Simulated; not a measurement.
# A breaking trace: 1-atom Cu bridge, between Cu (111) faces with pyramids, part 5 of 7

When does the contact break, and what does it conduct before?

DFT PBE, plane waves, PAW; relaxation of a junction, electrodes held but for their tips (the session's first sound run).

So far, conductance of the junction (G₀): step 3 (transmission, displacement 0 Å) 0.774; step 5 (displacement 0.3 Å) 0.775; step 7 (displacement 0.6 Å) 0.776; step 9 (displacement 0.9 Å) 0.777.

### Step 11. Transmission between the leads, displacement 1.2 Å

This step: DFT PBE, plane waves, PAW; transmission of a junction between electrodes.

The transmission is computed for this geometry in the same way.

input.yaml reads:

```yaml
crystal:
  lattice:
    - [7.7003928471, 0.0, 0.0]
    - [3.8501964236, 6.6687358247, 0.0]
    - [0.0, 0.0, 24.3888595959]
  atoms:
    - { symbol: Cu, position: [0.722222222, 0.722222222, 0.0] }
    - { symbol: Cu, position: [0.722222222, 0.055555556, 0.0] }
    - { symbol: Cu, position: [0.722222222, 0.388888889, 0.0] }
    - { symbol: Cu, position: [0.055555556, 0.722222222, 0.0] }
    - { symbol: Cu, position: [0.055555556, 0.055555556, 0.0] }
    - { symbol: Cu, position: [0.055555555, 0.388888889, 0.0] }
    - { symbol: Cu, position: [0.388888889, 0.722222222, 0.0] }
    - { symbol: Cu, position: [0.388888889, 0.055555556, 0.0] }
    - { symbol: Cu, position: [0.388888889, 0.388888889, 0.0] }
    - { symbol: Cu, position: [0.833333333, 0.833333333, 0.085931917] }
    - { symbol: Cu, position: [0.833333333, 0.166666667, 0.085931917] }
    - { symbol: Cu, position: [0.833333333, 0.5, 0.085931917] }
    - { symbol: Cu, position: [0.166666667, 0.833333333, 0.085931917] }
    - { symbol: Cu, position: [0.166666667, 0.166666667, 0.085931917] }
    - { symbol: Cu, position: [0.166666667, 0.5, 0.085931917] }
    - { symbol: Cu, position: [0.5, 0.833333333, 0.085931917] }
    - { symbol: Cu, position: [0.5, 0.166666667, 0.085931917] }
    - { symbol: Cu, position: [0.5, 0.5, 0.085931917] }
    - { symbol: Cu, position: [0.944444444, 0.944444444, 0.171863835] }
    - { symbol: Cu, position: [0.944444444, 0.277777778, 0.171863835] }
    - { symbol: Cu, position: [0.944444444, 0.611111111, 0.171863835] }
    - { symbol: Cu, position: [0.277777778, 0.944444444, 0.171863835] }
    - { symbol: Cu, position: [0.277777778, 0.277777778, 0.171863835] }
    - { symbol: Cu, position: [0.277777778, 0.611111111, 0.171863835] }
    - { symbol: Cu, position: [0.611111112, 0.944444444, 0.171863835] }
    - { symbol: Cu, position: [0.611111111, 0.277777778, 0.171863835] }
    - { symbol: Cu, position: [0.611111111, 0.611111111, 0.171863835] }
    - { symbol: Cu, position: [0.3923188199, 0.3923190276, 0.2533251963] }
    - { symbol: Cu, position: [0.7153613042, 0.3923193167, 0.2533252029] }
    - { symbol: Cu, position: [0.3923190044, 0.7153617168, 0.2533251682] }
    - { symbol: Cu, position: [0.499999389, 0.5000001934, 0.3355277711] }
    - { symbol: Cu, position: [0.5000010127, 0.5000007288, 0.4315669577] }
    - { symbol: Cu, position: [0.4999997118, 0.500000017, 0.5789471614] }
    - { symbol: Cu, position: [0.6075560126, 0.6075561741, 0.660510586] }
    - { symbol: Cu, position: [0.2848872912, 0.6075562753, 0.6605105853] }
    - { symbol: Cu, position: [0.6075560595, 0.2848875437, 0.6605105813] }
    - { symbol: Cu, position: [0.388888889, 0.388888889, 0.742204246] }
    - { symbol: Cu, position: [0.388888889, 0.722222222, 0.742204246] }
    - { symbol: Cu, position: [0.388888889, 0.055555556, 0.742204246] }
    - { symbol: Cu, position: [0.722222222, 0.388888889, 0.742204246] }
    - { symbol: Cu, position: [0.722222222, 0.722222222, 0.742204246] }
    - { symbol: Cu, position: [0.722222222, 0.055555556, 0.742204246] }
    - { symbol: Cu, position: [0.055555555, 0.388888889, 0.742204246] }
    - { symbol: Cu, position: [0.055555556, 0.722222222, 0.742204246] }
    - { symbol: Cu, position: [0.055555556, 0.055555556, 0.742204246] }
    - { symbol: Cu, position: [0.5, 0.5, 0.828136165] }
    - { symbol: Cu, position: [0.5, 0.833333333, 0.828136165] }
    - { symbol: Cu, position: [0.5, 0.166666667, 0.828136165] }
    - { symbol: Cu, position: [0.833333333, 0.5, 0.828136165] }
    - { symbol: Cu, position: [0.833333333, 0.833333333, 0.828136165] }
    - { symbol: Cu, position: [0.833333333, 0.166666667, 0.828136165] }
    - { symbol: Cu, position: [0.166666667, 0.5, 0.828136165] }
    - { symbol: Cu, position: [0.166666667, 0.833333333, 0.828136165] }
    - { symbol: Cu, position: [0.166666667, 0.166666667, 0.828136165] }
    - { symbol: Cu, position: [0.611111111, 0.611111111, 0.914068083] }
    - { symbol: Cu, position: [0.611111112, 0.944444444, 0.914068083] }
    - { symbol: Cu, position: [0.611111111, 0.277777778, 0.914068083] }
    - { symbol: Cu, position: [0.944444444, 0.611111111, 0.914068083] }
    - { symbol: Cu, position: [0.944444444, 0.944444444, 0.914068083] }
    - { symbol: Cu, position: [0.944444444, 0.277777778, 0.914068083] }
    - { symbol: Cu, position: [0.277777778, 0.611111111, 0.914068083] }
    - { symbol: Cu, position: [0.277777778, 0.944444444, 0.914068083] }
    - { symbol: Cu, position: [0.277777778, 0.277777778, 0.914068083] }
kpoints:
  mp_grid: { grid: [4, 4, 1] }
scf:
  occupations: { method: fermi_dirac, width: 0.1 }
hamiltonian:
  xc: pbe
output:
  transmission:
    leads: [[54, 0]]
    e_range: [-0.42, 0.42]
    de: 0.035
    kmesh: [4, 4]
  write_potential: true
  write_density: true
  volumetric_format: npy
```

Started as:

```console
dft run input.yaml --threads 16 --pin off --max-ram 61440MiB --backend cuda --events-out ev --progress --plain --runs-dir out --max-vram 78GiB
```

Numbers of over 12 decimals in the logs are rounded to 6 here.

Log:

```text
Warning: the atoms were moved onto the symmetric positions of the space group found under crystal.symmetry.tolerance 1.0e-5 (fractional; no operation is sought that the atoms, as they stand in a round, miss by more than twice it, and no atom is moved by as much as it), and the run uses the moved positions. Before a round's move an operation carried an atom to 2.14e-5 Å from where it should land, the largest such dist [...]
[...]
SCF 1 converged in 16 iterations: F = -417370.457398 eV  dr2 = 6.45e-8
[...]
SCF converged after 16 iterations
[...]
--- Transmission ---
  basis      : 451 plane waves across, 31 finite elements along
  points     : 4, standing for a mesh of 4 x 4
  on the GPU : 4 of these points
[...]
filled         : 18.3 meV over the level at which it is neutral
    channels       : 7.312500e0 a spin
[...]
junction   : crystal 0 to crystal 0, -0.35 to 21.94 Å
    transmission   : 4.614982e-1 a spin
[...]
resistance     : 1.3417e-2 Ω µm² beyond half of each lead's own
```

It took 35 s on 1 × NVIDIA GB200 with 16 threads of Arm Neoverse V2, shared host; peak memory 4.9 GiB; 3.7 min of CPU time.

The transmission, one spin by energy, zero at the Fermi level:

```csv
energy (eV),"transmission, one spin"
-0.420,0.535
-0.385,0.531
-0.350,0.526
-0.315,0.522
-0.245,0.522
-0.210,0.522
-0.175,0.524
-0.140,0.513
-0.105,0.395
-0.070,0.405
-0.035,0.429
0.000,0.462
0.035,0.492
0.070,0.525
0.105,0.552
0.140,0.579
0.175,0.593
0.210,0.599
0.245,0.598
0.315,0.581
0.350,0.574
0.385,0.563
0.420,0.555
```

The conductance is 0.463 G₀. The conductance is 0.60 times that of the last run that gave one. The lead's Hamiltonian steps by 33.1 meV, which the program calls too much for a lead. The largest term of the program's error estimate is 36 %, from the k-mesh.

### Step 12. Relaxing the junction, displacement 1.5 Å

This step: DFT PBE, plane waves, PAW; relaxation of a junction, electrodes held but for their tips.

The electrodes are moved to a displacement of 1.5 Å, starting from the last relaxed geometry, with the added length put in thirds behind each tip atom and into one gap between the tips; the free atoms then relax.

The cell differs from the one that the last finished run ended in (c 24.389 → 24.689 Å).

input.yaml reads:

```yaml
crystal:
  lattice:
    - [7.7003928471, 0.0, 0.0]
    - [3.8501964236, 6.6687358247, 0.0]
    - [0.0, 0.0, 24.6888595959]
  atoms:
    - { symbol: Cu, position: [0.722222222, 0.722222222, 0.0] }
    - { symbol: Cu, position: [0.722222222, 0.055555556, 0.0] }
    - { symbol: Cu, position: [0.722222222, 0.388888889, 0.0] }
    - { symbol: Cu, position: [0.055555556, 0.722222222, 0.0] }
    - { symbol: Cu, position: [0.055555556, 0.055555556, 0.0] }
    - { symbol: Cu, position: [0.055555555, 0.388888889, 0.0] }
    - { symbol: Cu, position: [0.388888889, 0.722222222, 0.0] }
    - { symbol: Cu, position: [0.388888889, 0.055555556, 0.0] }
    - { symbol: Cu, position: [0.388888889, 0.388888889, 0.0] }
    - { symbol: Cu, position: [0.833333333, 0.833333333, 0.084887739] }
    - { symbol: Cu, position: [0.833333333, 0.166666667, 0.084887739] }
    - { symbol: Cu, position: [0.833333333, 0.5, 0.084887739] }
    - { symbol: Cu, position: [0.166666667, 0.833333333, 0.084887739] }
    - { symbol: Cu, position: [0.166666667, 0.166666667, 0.084887739] }
    - { symbol: Cu, position: [0.166666667, 0.5, 0.084887739] }
    - { symbol: Cu, position: [0.5, 0.833333333, 0.084887739] }
    - { symbol: Cu, position: [0.5, 0.166666667, 0.084887739] }
    - { symbol: Cu, position: [0.5, 0.5, 0.084887739] }
    - { symbol: Cu, position: [0.944444444, 0.944444444, 0.169775478] }
    - { symbol: Cu, position: [0.944444444, 0.277777778, 0.169775478] }
    - { symbol: Cu, position: [0.944444444, 0.611111111, 0.169775478] }
    - { symbol: Cu, position: [0.277777778, 0.944444444, 0.169775478] }
    - { symbol: Cu, position: [0.277777778, 0.277777778, 0.169775478] }
    - { symbol: Cu, position: [0.277777778, 0.611111111, 0.169775478] }
    - { symbol: Cu, position: [0.611111112, 0.944444444, 0.169775478] }
    - { symbol: Cu, position: [0.611111111, 0.277777778, 0.169775478] }
    - { symbol: Cu, position: [0.611111111, 0.611111111, 0.169775478] }
    - { symbol: Cu, position: [0.39231882, 0.392319028, 0.250246984] }
    - { symbol: Cu, position: [0.715361304, 0.392319317, 0.25024699] }
    - { symbol: Cu, position: [0.392319004, 0.715361717, 0.250246956] }
    - { symbol: Cu, position: [0.499999389, 0.500000193, 0.335501106] }
    - { symbol: Cu, position: [0.500001013, 0.500000729, 0.430373298] }
    - { symbol: Cu, position: [0.499999712, 0.500000017, 0.580013061] }
    - { symbol: Cu, position: [0.607556013, 0.607556174, 0.6646358] }
    - { symbol: Cu, position: [0.284887291, 0.607556275, 0.664635799] }
    - { symbol: Cu, position: [0.60755606, 0.284887544, 0.664635795] }
    - { symbol: Cu, position: [0.388888889, 0.388888889, 0.745336781] }
    - { symbol: Cu, position: [0.388888889, 0.722222222, 0.745336781] }
    - { symbol: Cu, position: [0.388888889, 0.055555556, 0.745336781] }
    - { symbol: Cu, position: [0.722222222, 0.388888889, 0.745336781] }
    - { symbol: Cu, position: [0.722222222, 0.722222222, 0.745336781] }
    - { symbol: Cu, position: [0.722222222, 0.055555556, 0.745336781] }
    - { symbol: Cu, position: [0.055555555, 0.388888889, 0.745336781] }
    - { symbol: Cu, position: [0.055555556, 0.722222222, 0.745336781] }
    - { symbol: Cu, position: [0.055555556, 0.055555556, 0.745336781] }
    - { symbol: Cu, position: [0.5, 0.5, 0.830224522] }
    - { symbol: Cu, position: [0.5, 0.833333333, 0.830224522] }
    - { symbol: Cu, position: [0.5, 0.166666667, 0.830224522] }
    - { symbol: Cu, position: [0.833333333, 0.5, 0.830224522] }
    - { symbol: Cu, position: [0.833333333, 0.833333333, 0.830224522] }
    - { symbol: Cu, position: [0.833333333, 0.166666667, 0.830224522] }
    - { symbol: Cu, position: [0.166666667, 0.5, 0.830224522] }
    - { symbol: Cu, position: [0.166666667, 0.833333333, 0.830224522] }
    - { symbol: Cu, position: [0.166666667, 0.166666667, 0.830224522] }
    - { symbol: Cu, position: [0.611111111, 0.611111111, 0.915112261] }
    - { symbol: Cu, position: [0.611111112, 0.944444444, 0.915112261] }
    - { symbol: Cu, position: [0.611111111, 0.277777778, 0.915112261] }
    - { symbol: Cu, position: [0.944444444, 0.611111111, 0.915112261] }
    - { symbol: Cu, position: [0.944444444, 0.944444444, 0.915112261] }
    - { symbol: Cu, position: [0.944444444, 0.277777778, 0.915112261] }
    - { symbol: Cu, position: [0.277777778, 0.611111111, 0.915112261] }
    - { symbol: Cu, position: [0.277777778, 0.944444444, 0.915112261] }
    - { symbol: Cu, position: [0.277777778, 0.277777778, 0.915112261] }
kpoints:
  mp_grid: { grid: [2, 2, 1] }
scf:
  occupations: { method: fermi_dirac, width: 0.1 }
hamiltonian:
  xc: pbe
relax:
  constraints:
    - { sites: [0, 1, 2, 3, 4, 5, 6, 7, 8, 9, 10, 11, 12, 13, 14, 15, 16, 17, 18, 19, 20, 21, 22, 23, 24, 25, 26, 36, 37, 38, 39, 40, 41, 42, 43, 44, 45, 46, 47, 48, 49, 50, 51, 52, 53, 54, 55, 56, 57, 58, 59, 60, 61, 62] }
  f_tol: 0.05
  max_steps: 45
```

Log:

```text
[...]
SCF 1 converged in 14 iterations: F = -417368.847737 eV  dr2 = 3.39e-5
[...]
relax step   1: F+E_penalty+E_count = -417368.84773667 eV  Δ(F+E_penalty+E_count) = +0.000e0 eV  max|allowed force component| = 5.550e-1 eV/Å  Δτ_max = 0.0000 Å  (14 SCF iters, dr2 threshold 6.25e-5 eV, accepted)
[...]
- { symbol: Cu, position: [0.388889, 0.055556, 0.0] }
    - { symbol: Cu, position: [0.388889, 0.388889, 0.0] }
    - { symbol: Cu, position: [0.833333, 0.833333, 0.084888] }
    - { symbol: Cu, position: [0.833333, 0.166667, 0.084888] }
    - { symbol: Cu, position: [0.833333, 0.500000, 0.084888] }
    - { symbol: Cu, position: [0.166667, 0.833333, 0.084888] }
[...]
- { symbol: Cu, position: [0.944444, 0.277778, 0.915112] }
    - { symbol: Cu, position: [0.277778, 0.611111, 0.915112] }
    - { symbol: Cu, position: [0.277778, 0.944444, 0.915112] }
    - { symbol: Cu, position: [0.277778, 0.277778, 0.915112] }
[key lines of the parts left out:]
SCF converged after 6 iterations
```

The job ended after 4.6 s (1 × NVIDIA GB200 with 16 threads; peak memory 1.6 GiB; 11 s of CPU time).

The largest force component on a free atom ends at 0.006 eV/Å, under the limit of 0.05. The apex atoms end 6.34 Å apart, and their nearest bridge atoms lie at 2.30 Å (Cu–Cu) and 4.04 Å (Cu–Cu).

### Step 13. The open system, displacement 1.5 Å

This step: DFT PBE, plane waves, PAW; transmission of a junction between electrodes.

The transmission is computed for this geometry in the same way.

input.yaml reads:

```yaml
crystal:
  lattice:
    - [7.7003928471, 0.0, 0.0]
    - [3.8501964236, 6.6687358247, 0.0]
    - [0.0, 0.0, 24.6888595959]
  atoms:
    - { symbol: Cu, position: [0.722222222, 0.722222222, 0.0] }
    - { symbol: Cu, position: [0.722222222, 0.055555556, 0.0] }
    - { symbol: Cu, position: [0.722222222, 0.388888889, 0.0] }
    - { symbol: Cu, position: [0.055555556, 0.722222222, 0.0] }
    - { symbol: Cu, position: [0.0555555557, 0.0555555557, 0.0] }
    - { symbol: Cu, position: [0.0555555557, 0.3888888887, 0.0] }
    - { symbol: Cu, position: [0.388888889, 0.722222222, 0.0] }
    - { symbol: Cu, position: [0.3888888887, 0.0555555557, 0.0] }
    - { symbol: Cu, position: [0.388888889, 0.388888889, 0.0] }
    - { symbol: Cu, position: [0.8333333333, 0.8333333333, 0.084887739] }
    - { symbol: Cu, position: [0.833333333, 0.166666667, 0.084887739] }
    - { symbol: Cu, position: [0.833333333, 0.5, 0.084887739] }
    - { symbol: Cu, position: [0.166666667, 0.833333333, 0.084887739] }
    - { symbol: Cu, position: [0.1666666667, 0.1666666667, 0.084887739] }
    - { symbol: Cu, position: [0.166666667, 0.5, 0.084887739] }
    - { symbol: Cu, position: [0.5, 0.833333333, 0.084887739] }
    - { symbol: Cu, position: [0.5, 0.166666667, 0.084887739] }
    - { symbol: Cu, position: [0.5, 0.5, 0.084887739] }
    - { symbol: Cu, position: [0.9444444442, 0.9444444442, 0.169775478] }
    - { symbol: Cu, position: [0.944444444, 0.277777778, 0.169775478] }
    - { symbol: Cu, position: [0.9444444442, 0.6111111117, 0.169775478] }
    - { symbol: Cu, position: [0.277777778, 0.944444444, 0.169775478] }
    - { symbol: Cu, position: [0.277777778, 0.277777778, 0.169775478] }
    - { symbol: Cu, position: [0.277777778, 0.611111111, 0.169775478] }
    - { symbol: Cu, position: [0.6111111117, 0.9444444442, 0.169775478] }
    - { symbol: Cu, position: [0.611111111, 0.277777778, 0.169775478] }
    - { symbol: Cu, position: [0.611111111, 0.611111111, 0.169775478] }
    - { symbol: Cu, position: [0.391809236, 0.391809236, 0.2496632501] }
    - { symbol: Cu, position: [0.7163815281, 0.391809236, 0.2496632501] }
    - { symbol: Cu, position: [0.391809236, 0.7163815281, 0.2496632501] }
    - { symbol: Cu, position: [0.5, 0.5, 0.329318816] }
    - { symbol: Cu, position: [0.5, 0.5, 0.4223439169] }
    - { symbol: Cu, position: [0.5, 0.5, 0.5861006201] }
    - { symbol: Cu, position: [0.6080719712, 0.6080719712, 0.6651630552] }
    - { symbol: Cu, position: [0.2838560576, 0.6080719712, 0.6651630552] }
    - { symbol: Cu, position: [0.6080719712, 0.2838560576, 0.6651630552] }
    - { symbol: Cu, position: [0.388888889, 0.388888889, 0.745336781] }
    - { symbol: Cu, position: [0.388888889, 0.722222222, 0.745336781] }
    - { symbol: Cu, position: [0.3888888887, 0.0555555557, 0.745336781] }
    - { symbol: Cu, position: [0.722222222, 0.388888889, 0.745336781] }
    - { symbol: Cu, position: [0.722222222, 0.722222222, 0.745336781] }
    - { symbol: Cu, position: [0.722222222, 0.055555556, 0.745336781] }
    - { symbol: Cu, position: [0.0555555557, 0.3888888887, 0.745336781] }
    - { symbol: Cu, position: [0.055555556, 0.722222222, 0.745336781] }
    - { symbol: Cu, position: [0.0555555557, 0.0555555557, 0.745336781] }
    - { symbol: Cu, position: [0.5, 0.5, 0.830224522] }
    - { symbol: Cu, position: [0.5, 0.833333333, 0.830224522] }
    - { symbol: Cu, position: [0.5, 0.166666667, 0.830224522] }
    - { symbol: Cu, position: [0.833333333, 0.5, 0.830224522] }
    - { symbol: Cu, position: [0.8333333333, 0.8333333333, 0.830224522] }
    - { symbol: Cu, position: [0.833333333, 0.166666667, 0.830224522] }
    - { symbol: Cu, position: [0.166666667, 0.5, 0.830224522] }
    - { symbol: Cu, position: [0.166666667, 0.833333333, 0.830224522] }
    - { symbol: Cu, position: [0.1666666667, 0.1666666667, 0.830224522] }
    - { symbol: Cu, position: [0.611111111, 0.611111111, 0.915112261] }
    - { symbol: Cu, position: [0.6111111117, 0.9444444442, 0.915112261] }
    - { symbol: Cu, position: [0.611111111, 0.277777778, 0.915112261] }
    - { symbol: Cu, position: [0.9444444442, 0.6111111117, 0.915112261] }
    - { symbol: Cu, position: [0.9444444442, 0.9444444442, 0.915112261] }
    - { symbol: Cu, position: [0.944444444, 0.277777778, 0.915112261] }
    - { symbol: Cu, position: [0.277777778, 0.611111111, 0.915112261] }
    - { symbol: Cu, position: [0.277777778, 0.944444444, 0.915112261] }
    - { symbol: Cu, position: [0.277777778, 0.277777778, 0.915112261] }
kpoints:
  mp_grid: { grid: [4, 4, 1] }
scf:
  occupations: { method: fermi_dirac, width: 0.1 }
hamiltonian:
  xc: pbe
output:
  transmission:
    leads: [[54, 0]]
    e_range: [-0.42, 0.42]
    de: 0.035
    kmesh: [4, 4]
  write_potential: true
  write_density: true
  volumetric_format: npy
```

Log:

```text
[...]
Crystal: 63 atoms, lattice volume = 1267.819 Å³
Basis set: ecut = 420 eV, 24725 PW (Γ)
Bands: 719, of which v1, the nominal top of the filled ones, is band 599 counted from 1 (598 counted from 0)
Symmetry: 6 space group operations
[...]
k-points: 4 of 16 (time reversal used)
[...]
transmission: 124 of 124 steps passed
[...]
SCF converged after 15 iterations
[...]
--- Transmission ---
  basis      : 451 plane waves across, 31 finite elements along
  points     : 4, standing for a mesh of 4 x 4
  on the GPU : 4 of these points
[...]
filled         : 18.4 meV over the level at which it is neutral
    channels       : 7.312500e0 a spin
[...]
junction   : crystal 0 to crystal 0, -0.35 to 22.24 Å
    transmission   : 2.544431e-1 a spin
[...]
resistance     : 2.5162e-2 Ω µm² beyond half of each lead's own
```

The job ended after 35 s (1 × NVIDIA GB200 with 16 threads; peak memory 4.9 GiB; 3.7 min of CPU time).

The conductance is 0.254 G₀. The conductance is 0.55 times that of the last run that gave one. The lead's Hamiltonian steps by 33.2 meV, which the program calls too much for a lead. The largest term of the program's error estimate is 34 %, from the k-mesh.

(Part 5 of 7 ends here.)

[Logs are printed without paths, hosts, clocks, repeated set-up lines and the standing remarks that a program may print on its own settings, such as how far it seeks lower states.]

[Hosts, paths, dates, database ids (printed as entryN), source tags and the programs' standing remarks are cut or masked in the printed files.]
